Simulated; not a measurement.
## Fe(100) / 2 layers MgO / Fe(100) under bias

How much leaks through the barrier in Fe(100) / 2 layers MgO / Fe(100)?

Method: plane-wave DFT, PBE+D3(BJ), PAW files, collinear spin; relaxation of a short slab with its lowest layers held; PAW set soft_1, in the first sound run; inputs show where later runs differ.

## (1) The starting structure

The cell holds 12 atoms: 8 Fe, 2 O and 2 Mg. Cell: a = 2.866 Å, b = 2.866 Å, c = 30.030 Å, α = 90.0°, β = 90.0°, γ = 90.0°. It derives from MgO and Fe. Vacuum lies along c.

## (2) Relaxing the junction's middle

The distances at the junction aren't known in advance. A short slab of four layers a side finds them cheaply; its lowest layers are held. D3(BJ) dispersion is added in case the barrier binds weakly; it also acts between the metal's atoms, where it tends to overbind.

input.yaml

```yaml
crystal:
  lattice:
    - [2.8665, 0.0, 0.0]
    - [0.0, 2.8665, 0.0]
    - [0.0, 0.0, 30.0301254005]
  atoms:
    - { symbol: Fe, position: [0.5, 0.5, 0.1997993655], spin: 3.0 }
    - { symbol: Fe, position: [0.0, 0.0, 0.2475264389], spin: 3.0 }
    - { symbol: Fe, position: [0.5, 0.5, 0.2952535123], spin: 3.0 }
    - { symbol: Fe, position: [0.0, 0.0, 0.3429805858], spin: 3.0 }
    - { symbol: O, position: [0.0, 0.0, 0.4136173507] }
    - { symbol: Mg, position: [0.5, 0.5, 0.4136173507] }
    - { symbol: O, position: [0.5, 0.5, 0.4864829665] }
    - { symbol: Mg, position: [0.0, 0.0, 0.4864829665] }
    - { symbol: Fe, position: [0.5, 0.5, 0.5571197315], spin: 3.0 }
    - { symbol: Fe, position: [0.0, 0.0, 0.6048468049], spin: 3.0 }
    - { symbol: Fe, position: [0.5, 0.5, 0.6525738784], spin: 3.0 }
    - { symbol: Fe, position: [0.0, 0.0, 0.7003009518], spin: 3.0 }
magnetization:
  spin_polarized: true
kpoints:
  mp_grid: { grid: [9, 9, 1] }
hamiltonian:
  xc: pbe
  dispersion: d3bj
  pseudopotentials: { kind: paw, paw: { folder: soft_1 } }
scf:
  occupations: { method: fermi_dirac, width: 0.1 }
relax:
  f_tol: 0.03
  max_steps: 80
  constraints: [{ sites: [0, 1] }]
output:
  write_potential: true
  write_density: true
  volumetric_format: npy
```

On the command line:

```sh
$ dft run input.yaml --threads 4 --pin off --max-ram 15360MiB --backend cpu --events-out ev --progress --plain --runs-dir out
```

Numbers of over 12 decimals in the logs are rounded to 6 here.

The program printed:

```text
Warning: crystal.symmetry: narrowed to the stabiliser of the relax constraints — unitary ops 16 → 8; lowered at sites 0, 1, 10, 11 (the operations that carried what is held of a site onto what its image site leaves free; the constrained walk keeps no symmetry that its constraints do not admit)
Engine: dft, aarch64-unknown-linux-gnu
Pseudopotentials: kind: paw
Pseudopotential: Fe, paw, valence charge 16, recommended cutoff 420 eV (normal), soft_1/Fe.paw
Pseudopotential: O, paw, valence charge 6, recommended cutoff 420 eV (normal), soft_1/O.paw
Pseudopotential: Mg, paw, valence charge 10, recommended cutoff 420 eV (normal), soft_1/Mg.paw
Functional definition: PBE
  parameter kappa = 0.804
  parameter beta = 0.066725
  exchange = pbe_x(kappa = kappa, mu = beta*pi^2/3)
  correlation = pbe_c(beta = beta)
Crystal: 12 atoms, lattice volume = 246.752 Å³
Basis set: ecut = 420 eV, 4825 PW (Γ), exchange–correlation on 40×40×432 points (8 copies of the dense FFT grid, shifted against one another)
Bands: 111, of which v1, the nominal top of the filled ones, is band 80 counted from 1 (79 counted from 0)
Symmetry: 8 space group operations
k-points: 15 of 81
Non-local potential: Fe, projectors of the file, l = 0: 3, l = 1: 2, l = 2: 3, l = 3: 1
Non-local potential: O, projectors of the file, l = 0: 2, l = 1: 2, l = 2: 1
Non-local potential: Mg, projectors of the file, l = 0: 3, l = 1: 2, l = 2: 1
PAW form: soft (Blöchl's): semilocal exchange-correlation on the pseudo side does not see the compensation charge
PAW one-centre angular grid: Fe, 590 points (default); XC on 64 Gauss nodes
PAW one-centre angular grid: O, 110 points (default); XC on 64 Gauss nodes
PAW one-centre angular grid: Mg, 110 points (default); XC on 64 Gauss nodes
Initial density: superposition of atomic densities (neutral atoms: chi_scale 0, normalization atom)
Starting moments: Σ|m| = 24 μB on 8 of 12 sites
Initial wavefunctions: pseudopotential atomic-orbital guess
Functional: x = pbe(κ = 0.804, μ = 0.219515), c = pbe(β = 0.066725)
SCF iter   1: F=—  HF=-40831.307337 eV  |F-HF|=—  |Δ(HF+E_count)|=         —  Δρ=4.96e-2 (↑3.71e-2 ↓4.96e-2)  dr2=2.74e1  dr2_m=8.52e-1  M=22.706 μB ∫|m|=23.036 μB  β_m=0.30  ethr=3.10e-3  ⟨swp⟩=8.3  Hψ=14938  notcnv=0  defer=144
Mixer restart at iter 1: flushing history
preconditioner: auto → LDOS  [metal: Δε(μ)=0.033 eV  Ē_g=8.965 eV  σ=0.100 eV  W_gap=0.08  n_scr=76 (ndim 8)  ℏωp=21.1 eV  f_vac=0.398  D(μ)=10.98/eV (n_scr^D=94)]
spin=Collinear: LDOS preconditioning applied to the charge; magnetization (m = ρ↑ − ρ↓) channel mixes plain (no charge-response kernel on spin).
SCF iter   2: F=—  HF=-40827.449709 eV  |F-HF|=—  |Δ(HF+E_count)|=    3.86e0  Δρ=2.54e-2 (↑1.87e-2 ↓2.54e-2)  dr2=6.94e0  dr2_m=4.78e-1  M=22.657 μB ∫|m|=23.157 μB  β_m=0.39  ethr=3.10e-3  ⟨swp⟩=2.5  Hψ=5691  notcnv=0  defer=348
SCF iter   3: F=—  HF=-40829.382015 eV  |F-HF|=—  |Δ(HF+E_count)|=    1.93e0  Δρ=1.06e-2 (↑6.85e-3 ↓1.06e-2)  dr2=7.80e-1  dr2_m=8.71e-2  M=22.241 μB ∫|m|=22.973 μB  β_m=0.43  ethr=3.10e-3  ⟨swp⟩=2.3  Hψ=5196  notcnv=0  defer=349
SCF iter   4: F=—  HF=-40830.107311 eV  |F-HF|=—  |Δ(HF+E_count)|=   7.25e-1  Δρ=4.54e-3 (↑4.17e-3 ↓4.54e-3)  dr2=1.98e-1  dr2_m=2.41e-2  M=21.960 μB ∫|m|=22.843 μB  β_m=0.60  ethr=4.88e-4  ⟨swp⟩=2.4  Hψ=5076  notcnv=0  defer=337
SCF iter   5: F=—  HF=-40830.474865 eV  |F-HF|=—  |Δ(HF+E_count)|=         —  Δρ=4.33e-3 (↑4.33e-3 ↓3.75e-3)  dr2=3.18e-2  dr2_m=3.42e-2  M=21.523 μB ∫|m|=22.526 μB  β_m=0.60  ethr=1.24e-4  ⟨swp⟩=2.4  Hψ=5605  notcnv=0  defer=338
SCF iter   6: F=—  HF=-40830.486207 eV  |F-HF|=—  |Δ(HF+E_count)|=   1.13e-2  Δρ=1.75e-3 (↑1.75e-3 ↓1.70e-3)  dr2=2.32e-3  dr2_m=6.34e-3  M=21.472 μB ∫|m|=22.507 μB  β_m=0.80  ethr=1.99e-5  ⟨swp⟩=2.1  Hψ=4543  notcnv=0  defer=326
SCF iter   7: F=—  HF=-40830.486547 eV  |F-HF|=—  |Δ(HF+E_count)|=   3.40e-4  Δρ=3.83e-4 (↑3.73e-4 ↓3.83e-4)  dr2=2.65e-4  dr2_m=2.76e-4  M=21.461 μB ∫|m|=22.493 μB  β_m=0.88  ethr=1.45e-6  ⟨swp⟩=2.4  Hψ=5599  notcnv=0  defer=326
SCF iter   8: F=—  HF=-40830.486672 eV  |F-HF|=—  |Δ(HF+E_count)|=   1.25e-4  Δρ=2.39e-4 (↑2.39e-4 ↓1.81e-4)  dr2=3.95e-4  dr2_m=1.79e-5  M=21.458 μB ∫|m|=22.489 μB  β_m=0.72  ethr=1.66e-7  ⟨swp⟩=2.4  Hψ=5968  notcnv=0  defer=326
SCF iter   9: F=—  HF=-40830.486587 eV  |F-HF|=—  |Δ(HF+E_count)|=   8.43e-5  Δρ=7.40e-5 (↑7.40e-5 ↓5.97e-5)  dr2=2.39e-5  dr2_m=2.51e-6  M=21.458 μB ∫|m|=22.489 μB  β_m=0.69  ethr=1.66e-7  ⟨swp⟩=2.0  Hψ=5639  notcnv=0  defer=326
SCF iter  10: F=—  HF=-40830.486586 eV  |F-HF|=—  |Δ(HF+E_count)|=   1.82e-6  Δρ=3.35e-5 (↑2.12e-5 ↓3.35e-5)  dr2=4.81e-6  dr2_m=6.38e-7  M=21.458 μB ∫|m|=22.489 μB  β_m=0.68  ethr=1.50e-8  ⟨swp⟩=3.0  Hψ=5818  notcnv=0  defer=326
SCF iter  11: F=-40830.486586 eV  HF=-40830.486587 eV  |F-HF|=8.82e-7  |Δ(HF+E_count)|=   1.12e-6  Δρ=1.66e-5 (↑1.13e-5 ↓1.66e-5)  dr2=1.16e-6  dr2_m=2.11e-7  M=21.459 μB ∫|m|=22.489 μB  ethr=3.01e-9  ⟨swp⟩=9.8  Hψ=24712  notcnv=0
WARN: dispersion: an atom stands within reach of a switch of its C6 between two reference coordination numbers of its element: through that C6 alone, e_disp changes by 0.025 eV or more while the distances to its neighbours run over a stretch of 0.05 Å that contains this geometry (sites counted from 0 in the run's list of atoms or, in a supercell that it derives, in that cell's: here a list of 12) — site 0 (Fe): coordination number 5.413 (about 4.92 to 5.90 with every neighbour 0.05 Å farther or nearer), switch near 5.393 between the references 9.138 (weight 0.77) and 1.648 (weight 0.23), e_disp changing by some 0.15 eV; [rest of the remark cut]
SCF 1 converged in 11 iterations: F = -40830.486586 eV  dr2 = 1.16e-6
  greatest PAW one-centre occupation: 1.001 electrons in one spin orbital (limit 2), on the Fe atom at site 8 (counted from 0), in its partial waves of l = 1
relax step   1: F+E_penalty+E_count = -40830.48658591 eV  Δ(F+E_penalty+E_count) = +0.000e0 eV  max|allowed force component| = 4.631e0 eV/Å  Δτ_max = 0.0000 Å  (11 SCF iters, dr2 threshold 2.25e-5 eV, accepted)
Initial density: handed on by an earlier stage of this run
Starting moments: Σ|m| = 24 μB on 8 of 12 sites; this step starts from the density that it was given
Initial wavefunctions: those handed on with the density
iter 1 solved again at ethr=6.38e-4 eV; its pass at ethr=3.10e-3 eV (dr2=1.02e0 eV) is discarded
SCF iter   1: F=—  HF=-40830.554126 eV  |F-HF|=—  |Δ(HF+E_count)|=         —  Δρ=1.12e-2 (↑8.37e-3 ↓1.12e-2)  dr2=1.01e0  dr2_m=1.69e-1  M=21.569 μB ∫|m|=22.615 μB  β_m=0.30  ethr=6.38e-4  ⟨swp⟩=1.2  Hψ=13850  notcnv=0  defer=259
[...]
relax step  22: F+E_penalty+E_count = -40830.82353077 eV  Δ(F+E_penalty+E_count) = -8.585e-5 eV  max|allowed force component| = 8.115e-2 eV/Å  Δτ_max = 0.0046 Å  (7 SCF iters, dr2 threshold 1.48e-6 eV, accepted)
relax step  23: F+E_penalty+E_count = -40830.82358318 eV  Δ(F+E_penalty+E_count) = -5.241e-5 eV  max|allowed force component| = 5.402e-2 eV/Å  Δτ_max = 0.0034 Å  (6 SCF iters, dr2 threshold 4.73e-6 eV, accepted)
relax step  24: F+E_penalty+E_count = -40830.82360804 eV  Δ(F+E_penalty+E_count) = -2.486e-5 eV  max|allowed force component| = 1.522e-2 eV/Å  Δτ_max = 0.0019 Å  (6 SCF iters, dr2 threshold 1.29e-6 eV, accepted)
iter 1 solved again at ethr=5.04e-11 eV; its pass at ethr=3.10e-3 eV (dr2=8.07e-8 eV) is discarded
SCF iter   1: F=—  HF=-40830.823608 eV  |F-HF|=—  |Δ(HF+E_count)|=         —  Δρ=5.44e-6 (↑5.44e-6 ↓1.99e-6)  dr2=8.05e-8  dr2_m=2.16e-8  M=21.193 μB ∫|m|=22.209 μB  β_m=0.65  ethr=5.04e-11  ⟨swp⟩=1.5  Hψ=7985  notcnv=0  defer=327
preconditioner: auto → LDOS  [metal: Δε(μ)=0.020 eV  Ē_g=8.231 eV  σ=0.100 eV  W_gap=0.05  n_scr=18 (ndim 8)  ℏωp=21.1 eV  f_vac=0.415  D(μ)=11.54/eV (n_scr^D=102)]
spin=Collinear: LDOS preconditioning applied to the charge; magnetization (m = ρ↑ − ρ↓) channel mixes plain (no charge-response kernel on spin).
SCF iter   2: F=—  HF=-40830.823608 eV  |F-HF|=—  |Δ(HF+E_count)|=   7.18e-9  Δρ=2.93e-6 (↑2.93e-6 ↓1.89e-6)  dr2=7.40e-8  dr2_m=3.80e-9  M=21.193 μB ∫|m|=22.209 μB  β_m=0.37  ethr=5.03e-11  ⟨swp⟩=2.1  Hψ=5916  notcnv=0  defer=327
SCF iter   3: F=—  HF=-40830.823608 eV  |F-HF|=—  |Δ(HF+E_count)|=   1.09e-8  Δρ=3.58e-6 (↑6.05e-7 ↓3.58e-6)  dr2=1.05e-7  dr2_m=9.12e-9  M=21.193 μB ∫|m|=22.209 μB  β_m=0.67  ethr=4.62e-11  ⟨swp⟩=2.0  Hψ=5356  notcnv=0  defer=327
SCF iter   4: F=-40830.823608 eV  HF=-40830.823608 eV  |F-HF|=2.28e-8  |Δ(HF+E_count)|=   1.11e-9  Δρ=1.42e-6 (↑8.84e-7 ↓1.42e-6)  dr2=2.25e-8  dr2_m=1.03e-9  M=21.193 μB ∫|m|=22.209 μB  ethr=4.62e-11  ⟨swp⟩=8.0  Hψ=18749  notcnv=0
WARN: dispersion: an atom stands within reach of a switch of its C6 between two reference coordination numbers of its element: through that C6 alone, e_disp changes by 0.025 eV or more while the distances to its neighbours run over a stretch of 0.05 Å that contains this geometry (sites counted from 0 in the run's list of atoms or, in a supercell that it derives, in that cell's: here a list of 12) — site 0 (Fe): coordination number 5.338 (about 4.86 to 5.82 with every neighbour 0.05 Å farther or nearer), switch near 5.393 between the references 1.648 (weight 0.97) and 9.138 (weight 0.03), e_disp changing by some 0.15 eV; [rest of the remark cut]
SCF 25 converged in 4 iterations: F = -40830.823608 eV  dr2 = 2.25e-8
relax step  25: F+E_penalty+E_count = -40830.82360823 eV  Δ(F+E_penalty+E_count) = -1.853e-7 eV  max|allowed force component| = 1.514e-2 eV/Å  Δτ_max = 0.0000 Å  (4 SCF iters, accepted)
NSCF: frozen V_eff on 15 k-points
the band table was solved once a step of the walk had ended and its energy, with any forces and stress, was formed, with the checks that follow a solve (17805 applications of the Hamiltonian). They found nothing against the state; the energy, forces and stress were not computed again (output.eigenvalues in the input reference)
WARN: The output density's exchange-correlation potential varies sharply where the density is thin. Do not read a vacuum level from v_tot or v_xc, or from such a field of the output density. On a cell that repeats whose density bears no net charge and no dipole along the vacuum's axis use v_es (v_loc + v_h of the components); under efield.dipole_correction with no amplitude use v_es + v_field, which holds any externa [...]
an SCF from antiferromagnetic starting moments (-3.03, -3.00, -3.00, -3.00, 0.00, 0.00, 0.00, 0.00, 3.00, 3.00, 3.00, 3.03 Bohr magnetons, atom by atom) was not made, so that it is not known whether that order lies lower: the deck asks for what bars it, or types moments that do (magnetization.spin_polarized, in the input reference, names some of the keys), or the run goes by scf.lower_state_search: light, the default, which as a rule tries one only behind a close that has lost an order of both signs, or on which an open d or half-filled 4f shell of a PAW file has lost a moment that was set nearer to Hund's than to what is left; [rest of the remark cut]
SCF converged after 4 iterations
Magnetization: 21.1934 μB (90.5967 up, 69.4033 down)
Absolute magnetization: 22.2084 μB (∫|ρ↑−ρ↓|, with the PAW one-centre terms)
Spin contamination: 0.4156 ħ² per cell (⟨S²⟩ above its minimum at these occupations)
Per-site moments (μB) at R_I (Å): [(2.959076, 1.024016), (2.496426, 1.024016), (2.435656, 0.991682), (2.540021, 0.877395), (0.030516, 0.836852), (-0.00337389, 0.836852), (0.030639, 0.836743), (-0.00333846, 0.836743), (2.545592, 0.875269), (2.435376, 0.994194), (2.492231, 1.027035), (2.967128, 1.027035)]
Free energy (F): -40830.823608 eV
Harris-Foulkes:  -40830.823608 eV  (|F-HF|=2.28e-8)
Internal energy: -40830.453586 eV  (E = F + TS)
E sigma→0 (E₀):  -40830.638597 eV
Entropy (-TS):   -0.370022 eV (-30.835 meV/atom)
Fermi energy:    6.864766 eV
--- Per-component energies (eV) ---
  E_band       = -3926.069569
  E_kinetic    = 3118.232776
  E_local      = -286599.175158  (includes V_loc(G=0)·N_el)
  E_nonlocal   = 2830.309436
  E_hartree    = 140449.115266
  E_xc         = -1077.221811
  E_vxc        = -1382.386742  (∫ρ·V_xc dr)
  E_paw        = -11993.836557  (= ΣΔE_a)
  E_vpaw       = -2791.266661  (= ΣTr[D̂ρ^β])
  E_aug_tail   = -0.006866  (compensation charges beyond the density's cutoff)
  E_ewald      = 112445.737052
  E_disp       = -3.607724  (pairwise vdW)
  E_smearing   = -0.370022  (= −TS)
  E_closure    = 0.000000  (closes the sum)
  Σ components = -40830.823608   (vs F -40830.823608, Δ=0.00e0)
--- Forces (eV/Å), atoms counted from 1 ---
  atom   1  Fe    -0.00000000    -0.00000000    -0.40556996
  atom   2  Fe     0.00000000     0.00000000     0.40454746
  atom   3  Fe    -0.00000000    -0.00000000    -0.01158899
  atom   4  Fe     0.00000000     0.00000000     0.01438193
  atom   5  O     -0.00000000    -0.00000000    -0.00281155
  atom   6  Mg     0.00000000    -0.00000000     0.00160502
  atom   7  O     -0.00000000    -0.00000000    -0.00079139
  atom   8  Mg     0.00000000     0.00000000     0.00093538
  atom   9  Fe     0.00000000    -0.00000000     0.00735114
  atom  10  Fe     0.00000000     0.00000000     0.00005585
  atom  11  Fe    -0.00000000    -0.00000000    -0.01514121
  atom  12  Fe     0.00000000     0.00000000     0.00694850
  max |Σ_I F_I| component: 7.78e-5 eV/Å
--- Band table (eV; the first three rows and the last of 30) ---
  k-point 0 ↑: bands = [... 76 lower, 5.1222, 5.1222, 5.1487, 5.1487, 5.3251, 5.3258, 5.8358, 5.8578, ... 27 higher]
  k-point 1 ↑: bands = [... 76 lower, 5.1813, 5.2003, 5.3966, 5.3982, 5.3999, 5.4186, 5.6898, 5.7254, ... 27 higher]
  k-point 2 ↑: bands = [... 76 lower, 5.2651, 5.2855, 5.4343, 5.4521, 5.5393, 5.5783, 5.6467, 5.6730, ... 27 higher]
  k-point 14 ↓: bands = [... 76 lower, 8.4113, 8.4286, 8.6583, 8.6981, 8.7094, 8.7129, 8.7629, 8.7803, ... 27 higher]
--- Relaxed structure (25 steps of the walk, 19 accepted, 0 SCFs on fresh bases) ---
  F+E_penalty+E_count = -40830.82360823 eV   max|allowed force component| = 1.514e-2 eV/Å
  atoms:
    - { symbol: Fe, position: [0.5, 0.5, 0.199799] }
    - { symbol: Fe, position: [0.0, 0.0, 0.247526] }
    - { symbol: Fe, position: [0.5, 0.5, 0.297339] }
    - { symbol: Fe, position: [-5.279024118678108e-18, 0, 0.340387] }
    - { symbol: O, position: [-4.8867920453119255e-18, 0, 0.411216] }
    - { symbol: Mg, position: [0.5, 0.5, 0.408363] }
    - { symbol: O, position: [0.5, 0.5, 0.481064] }
    - { symbol: Mg, position: [-5.661338520826297e-18, 0, 0.483702] }
    - { symbol: Fe, position: [0.5, 0.5, 0.551722] }
    - { symbol: Fe, position: [-1.974544887757145e-17, 0, 0.595146] }
    - { symbol: Fe, position: [0.5, 0.5, 0.644080] }
    - { symbol: Fe, position: [-1.6431518371115562e-17, 0, 0.692228] }
```

It took 11 min on 4 threads of Arm Neoverse V1, shared host; peak memory 1.1 GiB.

The steps of the relaxation (22 of 25):

```
step  energy less that of the first step (eV)  largest force component (eV/Å)
   1                                   0.0000                          4.6305
   2                                  -0.0614                          1.2947
   3                                  -0.1611                          1.1282
   4                                  -0.2667                          6.4404
   6                                  -0.2804                          0.8227
   7                                  -0.2904                          0.7948
   8                                  -0.3242                          2.7063
   9                                  -0.3125                          0.7326
  10                                  -0.3233                          0.6827
  11                                  -0.3298                          0.6147
  12                                  -0.3326                          0.5325
  14                                  -0.2841                          6.5651
  15                                  -0.3341                          0.4587
  16                                  -0.3294                          2.1457
  17                                  -0.3359                          0.2915
  18                                  -0.3363                          0.4600
  19                                  -0.3368                          0.0533
  20                                  -0.3368                          0.0536
  22                                  -0.3369                          0.0812
  23                                  -0.3370                          0.0540
  24                                  -0.3370                          0.0152
  25                                  -0.3370                          0.0151
```

Relaxation steps 5, 9, 10, 13, 14, 16 were tried and not accepted.

The atoms that moved most (Å):

```
atom     dx     dy      dz  length
Fe10  0.000  0.000  -0.291   0.291
Fe11  0.000  0.000  -0.255   0.255
Fe12  0.000  0.000  -0.242   0.242
  O7  0.000  0.000  -0.163   0.163
 Fe9  0.000  0.000  -0.162   0.162
 Mg6  0.000  0.000  -0.158   0.158
 Mg8  0.000  0.000  -0.084   0.084
 Fe4  0.000  0.000  -0.078   0.078
```

Numbers from this step:

| Quantity | Value |
| --- | --- |
| free energy | -40830.8236 eV |
| energy at zero smearing | -40830.6386 eV |
| Fermi energy | 6.865 eV |
| magnetization | 21.19 μB |
| absolute magnetization | 22.21 μB |

The largest force component on a free atom ends at 0.015 eV/Å, under the tolerance of 0.03, after 25 steps.

(Part 1 of 3 ends here.)

[Logs are printed without paths, hosts, clocks, repeated set-up lines and the standing remarks that a program may print on its own settings, such as how far it seeks lower states.]

[Hosts, paths, dates, database ids (printed as entryN), source tags and the programs' standing remarks are cut or masked in the printed files.]
